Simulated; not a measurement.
# Ir wire along [110], 8 atoms a period: bands by functional and under strain, part 2 of 3

Wanted: the relaxed geometry and the bands of the Ir wire along [110], 8 atoms a period.

DFT PBE, plane waves, PAW; relaxation of a wire's period (the session's first sound run).

So far. Step 2 (The relaxed wire): The cell's length comes to 2.615 Å with no moment.

### Step 3. Bands of the perfect wire

This step: DFT PBE, plane waves, PAW; channels and complex bands of a perfect wire.

At the relaxed period the Bloch states of the perfect wire are found at each energy: those that move forward count the open channels, and those that decay describe how a disturbance dies away inside the wire itself. An energy step of 0.035 eV is under the 0.039 eV that the program asks for its thermal average at 300 K.

Input file input.yaml:

```yaml
crystal:
  lattice:
    - [10.67, 0.0, 0.0]
    - [0.0, 12.273, 0.0]
    - [0.0, 0.0, 2.6153304111]
  atoms:
    - { symbol: Ir, position: [0.2992048, 0.303298976, 0.0] }
    - { symbol: Ir, position: [0.336809607, 0.5, 0.0] }
    - { symbol: Ir, position: [0.7007952, 0.303298976, 0.0] }
    - { symbol: Ir, position: [0.663190393, 0.5, 0.0] }
    - { symbol: Ir, position: [0.5, 0.369449281, 0.5] }
    - { symbol: Ir, position: [0.5, 0.630550719, 0.5] }
    - { symbol: Ir, position: [0.2992048, 0.696701024, 0.0] }
    - { symbol: Ir, position: [0.7007952, 0.696701024, 0.0] }
kpoints:
  mp_grid: { grid: [1, 1, 31] }
  band_path: { path: ["Γ", Z], npoints: 50 }
scf:
  occupations: { method: fermi_dirac, width: 0.05 }
hamiltonian:
  xc: pbe
output:
  transmission:
    e_range: [-2, 2]
    de: 0.035
    kmesh: [1, 1]
    reduced_basis: true
    leads: [[0, 0]]
  dos: { e_range: [-5, 4] }
  write_potential: true
  write_density: true
  volumetric_format: npy
  elf: true
```

On the command line:

```bash
dft run input.yaml --threads 8 --pin off --max-ram 16384MiB --backend cpu --events-out ev --progress --plain --runs-dir out
```

Numbers of over 12 decimals in the logs are rounded to 6 here.

The program printed:

```text
[...]
Crystal: 8 atoms, lattice volume = 342.485 Å³
Basis set: ecut = 420 eV, 6711 PW (Γ)
Bands: 82, of which v1, the nominal top of the filled ones, is band 68 counted from 1 (67 counted from 0)
Symmetry: 8 space group operations
[...]
k-points: 16 of 31
[...]
SCF iter   1: F=—  HF=-95470.849386 eV  |F-HF|=—  |Δ(HF+E_count)|=         —  Δρ=1.16e-2  dr2=6.98e-1  ethr=1.77e-3  ⟨swp⟩=7.6  Hψ=5317  notcnv=0  defer=12
[...]
SCF iter   9: F=-95470.801278 eV  HF=-95470.801278 eV  |F-HF|=3.61e-9  |Δ(HF+E_count)|=   9.50e-8  Δρ=1.96e-6  dr2=1.49e-8  ethr=7.35e-11  ⟨swp⟩=10.5  Hψ=3675  notcnv=0
SCF 1 converged in 9 iterations: F = -95470.801278 eV  dr2 = 1.49e-8
[...]
NSCF: frozen V_eff on 51 k-points
transmission: 4 of 24 steps passed
transmission: 8 of 24 steps passed
[...]
transmission: 24 of 24 steps passed
WARN: The output density's exchange-correlation potential varies sharply where the density is thin. Do not read a vacuum level from v_tot or v_xc, or from such a field of the output density. On a cell that repeats whose density bears no net charge and no dipole along the vacuum's axis use v_es (v_loc + v_h of the components); under efield.dipole_correction with no amplitude use v_es + v_field, which holds any externa [...]
SCF converged after 9 iterations
Free energy (F): -95470.801278 eV
[...]
Internal energy: -95470.703862 eV  (E = F + TS)
E sigma→0 (E₀):  -95470.752570 eV
Entropy (-TS):   -0.097416 eV (-12.177 meV/atom)
Fermi energy:    5.197631 eV
[...]
--- Band table (eV; the first three rows and the last of 16) ---
  k-point 0: bands = [... 64 lower, 4.7787, 4.8465, 5.0235, 5.1161, 5.2563, 5.3004, 5.5233, 5.7515, ... 10 higher]
  k-point 1: bands = [... 64 lower, 4.6985, 4.8334, 5.0561, 5.2009, 5.2468, 5.3361, 5.5438, 5.6205, ... 10 higher]
  k-point 2: bands = [... 64 lower, 4.5019, 4.9527, 4.9894, 5.0669, 5.3327, 5.3726, 5.5027, 5.5344, ... 10 higher]
  k-point 15: bands = [... 64 lower, 5.0707, 5.6106, 5.7092, 5.8245, 5.9587, 6.3680, 6.9523, 7.1600, ... 10 higher]
--- Transmission ---
  basis      : 1151 plane waves across, 4 finite elements along
  points     : 1, standing for a mesh of 1 x 1
  filling    : by the input's occupations and mesh, since the crystals that have channels conduct as metals do. If one of these is a semiconductor, that mesh has misplaced its level
  energies   : 115 from -2.000000 to 1.990000 eV about the Fermi level, 0.035000 eV apart; the leads are filled to 0.000000 eV, and channels, transmission and decay are at -0.005000 eV
  crystal 0  : Ir8, at the sites [0, 0], period 2.6153 Å: whole cells are its period
    offset         : up to 0.0000 Å between an atom of the period and one for which it stands
    filled         : 5.3 meV over the level at which it is neutral
    channels       : 1.300000e1 a spin
    conductance    : 7.6063e14 S/m² at 300 K; may be off by some 0.0 % by where its bands' edges are placed, 0.1 % from the distance to neutral
```

It took 14 min on 8 threads of Arm Neoverse V1, shared host; peak memory 4.9 GiB; 81 min of CPU time.

Reading the cycles: dr2 is the Hartree energy of the density residual (eV), the measure of convergence; HF is the Harris–Foulkes estimate of the energy, which meets the free energy F at convergence.

This step gave:

| Property | Result |
| --- | --- |
| energy at zero smearing | -95470.7526 eV |
| channels at the energy nearest the Fermi level, one spin | 13 |
| conductance of the lead as this run defines it | 12.86 G₀ |
| band gap | 0 eV |

Open channels of the lead, one spin against energy, zero at the Fermi level:

```csv
energy (eV),"open channels of the lead, one spin"
-2.000,14
-1.790,8
-1.615,11
-1.405,14
-1.195,10
-0.985,13
-0.810,12
-0.600,13
-0.390,12
-0.215,10
-0.005,13
0.205,13
0.415,12
0.590,7
0.800,11
1.010,10
1.185,10
1.395,9
1.605,10
1.815,9
```

The slowest values at each energy, most degenerate partners merged, listed up to 1.5 1/Å. The Im kz of the slowest decaying states by energy, zero at the Fermi level:

```csv
energy (eV),decay 1 (Å⁻¹),decay 2 (Å⁻¹),decay 3 (Å⁻¹),decay 4 (Å⁻¹)
-2.0000,0.0899,0.101,0.143,0.180
-1.7550,0.0498,0.0663,0.124,0.129
-1.5100,0.0234,0.0320,0.0891,0.102
-1.2650,0.0704,0.206,0.218,0.228
-0.9850,0.0121,0.160,0.185,0.225
-0.7400,0.0217,0.0804,0.123,0.140
-0.4950,0.0356,0.0495,0.0687,0.0962
-0.2500,0.0245,0.101,0.114,0.124
-0.0050,0.0739,0.103,0.106,0.134
0.2400,0.0197,0.0645,0.100,0.129
0.4850,0.0250,0.0900,0.0923,0.153
0.7650,0.0600,0.0709,0.0836,0.116
1.0100,0.0722,0.0728,0.0900,0.114
1.2550,0.0786,0.123,0.142,0.178
1.5000,0.0497,0.0596,0.179,0.185
1.7450,0.0675,0.0931,0.156,0.206
```

The electronic bands at the labelled points (eV, zero at the Fermi level):

```csv
point,band 65,band 66,band 67,band 68,band 69,band 70,band 71,band 72
Γ,-0.42,-0.35,-0.17,-0.08,0.06,0.10,0.33,0.55
halfway,-1.00,-1.00,-0.74,-0.57,-0.50,0.01,0.03,0.12
Z,-0.13,0.42,0.51,0.64,0.77,1.18,1.81,1.98
```

Valence density in the ca plane at fractional y = 0.303, with atoms of Ir within 0.2 Å of it. It is the smooth field of the valence electrons, not physical close to the nuclei.

Ten even steps from '_' (0.0 e/Å³) to '@' (9.0 e/Å³), each cell a mean:
```
____________________________
____________________________
____________________________
____________________________
____________________________
====--..______________..--==
@@@@##++::..______..::++##@@
@@@@##==::..______..::==##@@
----::..______________..::--
____________________________
____________________________
__________....::....________
__________..........________
____________________________
......__________________....
****==::..__________..::==**
@@@@%%++::..______..::++%%@@
%%##++--..__________..--++##
::....__________________....
____________________________
____________________________
____________________________
____________________________
____________________________
```
Columns run along c (2.6 Å), rows up along a (10.7 Å). Atoms in or near the plane, at fractional coordinates: Ir at (0.00, 0.30), Ir at (0.00, 0.70).

Electrostatic potential energy in the ca plane at fractional y = 0.303, with atoms of Ir within 0.2 Å of it. With pseudopotentials it is smooth inside the atoms' cores, unlike the true potential.

Values in eV, 24 rows by 14 columns, each cell a mean:
```
 10  10  10  10  10  10  10  10  10  10  10  10  10  10
 10  10  10  10  10  10  10  10  10  10  10  10  10  10
  9   9   9  10  10  10  10  10  10  10  10  10   9   9
  7   7   8   8   9   9   9   9   9   9   9   8   8   7
 -5  -4  -1   2   5   6   8   8   8   6   5   2  -1  -4
-43 -41 -33 -22  -9   0   4   5   4   0  -9 -22 -33 -41
-65 -64 -61 -48 -29 -10   0   2   0 -10 -29 -48 -61 -64
-65 -64 -60 -47 -29 -10   0   2   0 -10 -29 -47 -60 -64
-39 -36 -29 -18  -7   1   4   5   4   1  -7 -18 -29 -36
 -2  -1   0   2   3   3   3   3   3   3   3   2   0  -1
  6   6   5   3   0  -4  -8  -9  -8  -4   0   3   5   6
  6   6   3  -1  -8 -16 -22 -24 -22 -16  -8  -1   3   6
  6   6   4   1  -5 -12 -17 -19 -17 -12  -5   1   4   6
  5   5   4   4   2   1  -1  -2  -1   1   2   4   4   5
-15 -13  -9  -4   1   3   4   5   4   3   1  -4  -9 -13
-56 -53 -45 -33 -17  -4   2   4   2  -4 -17 -33 -45 -53
-65 -65 -64 -51 -33 -12  -1   2  -1 -12 -33 -51 -64 -65
-60 -58 -52 -39 -21  -6   2   3   2  -6 -21 -39 -52 -58
-24 -22 -16  -8  -1   4   6   7   6   4  -1  -8 -16 -22
  3   3   4   6   7   8   9   9   9   8   7   6   4   3
  8   9   9   9   9  10  10  10  10  10   9   9   9   9
 10  10  10  10  10  10  10  10  10  10  10  10  10  10
 10  10  10  10  10  10  10  10  10  10  10  10  10  10
 10  10  10  10  10  10  10  10  10  10  10  10  10  10
```
Columns run along c (2.6 Å; values clipped at the 3rd and 97th percentile), rows up along a (10.7 Å). Atoms in or near the plane, at fractional coordinates: Ir at (0.00, 0.30), Ir at (0.00, 0.70).

ELF in the ca plane at fractional y = 0.303, with atoms of Ir within 0.2 Å of it. It is the smooth field of the valence electrons, not physical close to the nuclei.

Values, 24 rows by 14 columns, each cell a mean:
```
0.00 0.00 0.00 0.01 0.01 0.01 0.01 0.01 0.01 0.01 0.01 0.01 0.00 0.00
0.03 0.03 0.04 0.04 0.04 0.04 0.04 0.05 0.04 0.04 0.04 0.04 0.04 0.03
0.09 0.09 0.09 0.10 0.11 0.12 0.13 0.13 0.13 0.12 0.11 0.10 0.09 0.09
0.15 0.15 0.16 0.17 0.18 0.21 0.24 0.26 0.24 0.21 0.18 0.17 0.16 0.15
0.28 0.27 0.25 0.24 0.25 0.28 0.34 0.36 0.34 0.28 0.25 0.24 0.25 0.27
0.60 0.59 0.53 0.44 0.33 0.30 0.36 0.40 0.36 0.30 0.33 0.44 0.53 0.59
0.47 0.55 0.66 0.63 0.49 0.33 0.33 0.38 0.33 0.33 0.49 0.63 0.66 0.55
0.50 0.58 0.66 0.63 0.47 0.30 0.29 0.33 0.29 0.30 0.47 0.63 0.66 0.58
0.55 0.54 0.50 0.41 0.32 0.28 0.30 0.32 0.30 0.28 0.32 0.41 0.50 0.54
0.33 0.34 0.35 0.36 0.35 0.33 0.30 0.29 0.30 0.33 0.35 0.36 0.35 0.34
0.31 0.31 0.31 0.29 0.28 0.29 0.32 0.33 0.32 0.29 0.28 0.29 0.31 0.31
0.27 0.26 0.25 0.26 0.33 0.44 0.53 0.56 0.53 0.44 0.33 0.26 0.25 0.26
0.29 0.28 0.26 0.26 0.30 0.37 0.44 0.47 0.44 0.37 0.30 0.26 0.26 0.28
0.33 0.34 0.35 0.34 0.31 0.29 0.27 0.27 0.27 0.29 0.31 0.34 0.35 0.34
0.39 0.39 0.37 0.35 0.33 0.32 0.32 0.31 0.32 0.32 0.33 0.35 0.37 0.39
0.62 0.63 0.61 0.52 0.37 0.27 0.28 0.31 0.28 0.27 0.37 0.52 0.61 0.63
0.39 0.50 0.65 0.66 0.51 0.33 0.30 0.35 0.30 0.33 0.51 0.66 0.65 0.50
0.61 0.63 0.64 0.57 0.43 0.32 0.34 0.39 0.34 0.32 0.43 0.57 0.64 0.63
0.46 0.44 0.39 0.32 0.28 0.30 0.36 0.39 0.36 0.30 0.28 0.32 0.39 0.44
0.20 0.20 0.20 0.20 0.22 0.26 0.30 0.33 0.30 0.26 0.22 0.20 0.20 0.20
0.12 0.12 0.13 0.14 0.15 0.17 0.19 0.20 0.19 0.17 0.15 0.14 0.13 0.12
0.06 0.06 0.06 0.07 0.07 0.08 0.09 0.09 0.09 0.08 0.07 0.07 0.06 0.06
0.02 0.02 0.02 0.02 0.02 0.02 0.02 0.02 0.02 0.02 0.02 0.02 0.02 0.02
0.00 0.00 0.00 0.00 0.00 0.00 0.00 0.00 0.00 0.00 0.00 0.00 0.00 0.00
```
Columns run along c (2.6 Å), rows up along a (10.7 Å). Atoms in or near the plane, at fractional coordinates: Ir at (0.00, 0.30), Ir at (0.00, 0.70).

By hand: the program gives 7.6063 × 10^14 S/m² over the cell's cross-section of 130.95 Å² = 1.310 × 10^-18 m², so one cell conducts 9.961 × 10^-4 S. Divided by G0 = 2e²/h = 7.748 × 10^-5 S this is 12.9 G0, a resistance of 1.00 kΩ.

At the computed energy nearest the Fermi level there are 13 channels a spin, and the thermal average gives 12.9 G₀.

### Step 4. Another level of theory, level LDA, cutoff 420 eV

This step: DFT LDA, plane waves, PAW; bands of a perfect wire at the PBE geometry.

The atoms stay at the PBE geometry and the functional changes. At fixed atoms LDA and the gradient-corrected functionals usually give like bands; this run checks that. Against the first PBE run of this kind, the mesh along the wire has 23 points against 31.

input.yaml, the sections that differ from step 3:

```yaml
kpoints:
  mp_grid: { grid: [1, 1, 23] }
  band_path: { path: ["Γ", Z], npoints: 50 }
hamiltonian:
  xc: lda
# crystal, scf: as in step 3
# output: removed
```

The program printed:

```text
[...]
Crystal: 8 atoms, lattice volume = 342.485 Å³
Basis set: ecut = 420 eV, 6711 PW (Γ)
Bands: 82, of which v1, the nominal top of the filled ones, is band 68 counted from 1 (67 counted from 0)
Symmetry: 8 space group operations
[...]
k-points: 12 of 23
[...]
SCF iter   1: F=—  HF=-93292.895181 eV  |F-HF|=—  |Δ(HF+E_count)|=         —  Δρ=1.23e-2  dr2=7.02e-1  ethr=1.77e-3  ⟨swp⟩=7.6  Hψ=3983  notcnv=0  defer=10
[...]
SCF iter   9: F=-93292.819724 eV  HF=-93292.819724 eV  |F-HF|=1.15e-8  |Δ(HF+E_count)|=   3.31e-8  Δρ=2.22e-6  dr2=3.12e-8  ethr=7.35e-11  ⟨swp⟩=9.9  Hψ=2770  notcnv=0
SCF 1 converged in 9 iterations: F = -93292.819724 eV  dr2 = 3.12e-8
[...]
SCF converged after 9 iterations
Free energy (F): -93292.819724 eV
[...]
Internal energy: -93292.722345 eV  (E = F + TS)
E sigma→0 (E₀):  -93292.771034 eV
Entropy (-TS):   -0.097378 eV (-12.172 meV/atom)
Fermi energy:    4.847266 eV
[...]
--- Band table (eV; the first three rows and the last of 12) ---
  k-point 0: bands = [... 64 lower, 4.4318, 4.4935, 4.6752, 4.7698, 4.9074, 4.9362, 5.1780, 5.4023, ... 10 higher]
  k-point 1: bands = [... 64 lower, 4.2927, 4.5479, 4.6795, 4.8132, 4.9877, 4.9924, 5.1790, 5.2034, ... 10 higher]
  k-point 2: bands = [... 64 lower, 4.0880, 4.5247, 4.6048, 4.7443, 4.7659, 4.9615, 5.0883, 5.2907, ... 10 higher]
  k-point 11: bands = [... 64 lower, 4.7270, 5.2689, 5.3449, 5.4583, 5.5906, 5.9926, 6.5737, 6.7707, ... 10 higher]
```

The job ended after 11 s (8 threads; peak memory 1.5 GiB).

Numbers from this step:

| Property | Result |
| --- | --- |
| energy at zero smearing | -93292.7710 eV |

Electronic bands along the path, in eV, zero at the Fermi level:

```csv
point,band 65,band 66,band 67,band 68,band 69,band 70,band 71,band 72
Γ,-0.42,-0.35,-0.17,-0.08,0.06,0.09,0.33,0.56
halfway,-1.00,-0.99,-0.75,-0.57,-0.48,0.00,0.03,0.12
Z,-0.13,0.43,0.50,0.63,0.75,1.16,1.82,1.96
```

Bands cross the Fermi level, as under PBE at the relaxed period.

### Step 5. Another level of theory, level PBEsol, cutoff 420 eV

This step: DFT PBEsol, plane waves, PAW; bands of a perfect wire at the PBE geometry.

The atoms stay at the PBE geometry and the functional changes. At fixed atoms LDA and the gradient-corrected functionals usually give like bands; this run checks that. Against the first PBE run of this kind, the mesh along the wire has 23 points against 31.

Changes to input.yaml since step 4:

```diff
@@ -20,2 +20,2 @@
 hamiltonian:
-  xc: lda
+  xc: pbesol
```

The program printed:

```text
[...]
Crystal: 8 atoms, lattice volume = 342.485 Å³
Basis set: ecut = 420 eV, 6711 PW (Γ)
Bands: 82, of which v1, the nominal top of the filled ones, is band 68 counted from 1 (67 counted from 0)
Symmetry: 8 space group operations
[...]
k-points: 12 of 23
[...]
--- Band table (eV; the first three rows and the last of 12) ---
  k-point 0: bands = [... 64 lower, 4.6594, 4.7223, 4.9118, 4.9971, 5.1369, 5.1695, 5.4062, 5.6325, ... 10 higher]
  k-point 1: bands = [... 64 lower, 4.5194, 4.7701, 4.9076, 5.0419, 5.2232, 5.2258, 5.4092, 5.4323, ... 10 higher]
  k-point 2: bands = [... 64 lower, 4.3143, 4.7514, 4.8319, 4.9662, 4.9967, 5.1924, 5.3170, 5.5259, ... 10 higher]
  k-point 11: bands = [... 64 lower, 4.9533, 5.4937, 5.5798, 5.6851, 5.8271, 6.2347, 6.7565, 7.0162, ... 10 higher]
[key lines of the parts left out:]
SCF converged after 9 iterations
Free energy (F): -94378.737761 eV
Fermi energy:    5.075399 eV
```

Elapsed: 11 s, on 8 threads; peak memory 1.5 GiB; 86 s of CPU time.

Bands cross the Fermi level, as under PBE at the relaxed period.

### Step 6. Another level of theory, level r2SCAN, cutoff 500 eV

This step: DFT r2SCAN, plane waves, PAW; bands of a perfect wire at the PBE geometry.

The atoms stay at the PBE geometry and the functional changes. r2SCAN also reads the kinetic-energy density; it often gives larger moments and wider gaps than PBE, at a higher cost. Against the first PBE run of this kind, the cutoff is 500 eV against 420 and the mesh along the wire has 23 points against 31.

Changes to input.yaml since step 5:

```diff
@@ -20,2 +20,2 @@
 hamiltonian:
-  xc: pbesol
+  xc: r2scan
```

The program printed:

```text
[...]
Crystal: 8 atoms, lattice volume = 342.485 Å³
Basis set: ecut = 500 eV, 8683 PW (Γ), exchange–correlation on 320×360×80 points (64 copies of the dense FFT grid, shifted against one another)
Bands: 82, of which v1, the nominal top of the filled ones, is band 68 counted from 1 (67 counted from 0)
Symmetry: 8 space group operations
[...]
k-points: 12 of 23
[...]
--- Band table (eV; the first three rows and the last of 12) ---
  k-point 0: bands = [... 64 lower, 4.6391, 4.7239, 4.9586, 4.9983, 5.1747, 5.2655, 5.4273, 5.6721, ... 10 higher]
  k-point 1: bands = [... 64 lower, 4.4961, 4.7487, 4.9095, 5.0658, 5.2729, 5.3142, 5.4488, 5.4697, ... 10 higher]
  k-point 2: bands = [... 64 lower, 4.3026, 4.7392, 4.8353, 4.9542, 5.0274, 5.2488, 5.3693, 5.5920, ... 10 higher]
  k-point 11: bands = [... 64 lower, 4.9750, 5.5090, 5.6718, 5.7147, 5.9208, 6.3555, 6.8978, 7.1858, ... 10 higher]
[key lines of the parts left out:]
SCF converged after 10 iterations
Free energy (F): -95577.129785 eV
Fermi energy:    5.100105 eV
```

It took 20 s on 8 threads; peak memory 2.3 GiB; 2.6 min of CPU time.

The electronic bands at the labelled points (eV, zero at the Fermi level):

```csv
point,band 65,band 66,band 67,band 68,band 69,band 70,band 71,band 72
Γ,-0.46,-0.38,-0.14,-0.10,0.07,0.17,0.33,0.57
halfway,-1.08,-1.07,-0.78,-0.59,-0.56,0.01,0.03,0.11
Z,-0.14,0.41,0.58,0.63,0.83,1.27,1.89,2.12
```

Bands cross the Fermi level, as under PBE at the relaxed period.

[end of part 2 of 3]

[Logs are printed without paths, hosts, clocks, repeated set-up lines and the standing remarks that a program may print on its own settings, such as how far it seeks lower states.]

[Hosts, paths, dates, database ids (printed as entryN), source tags and the programs' standing remarks are cut or masked in the printed files.]
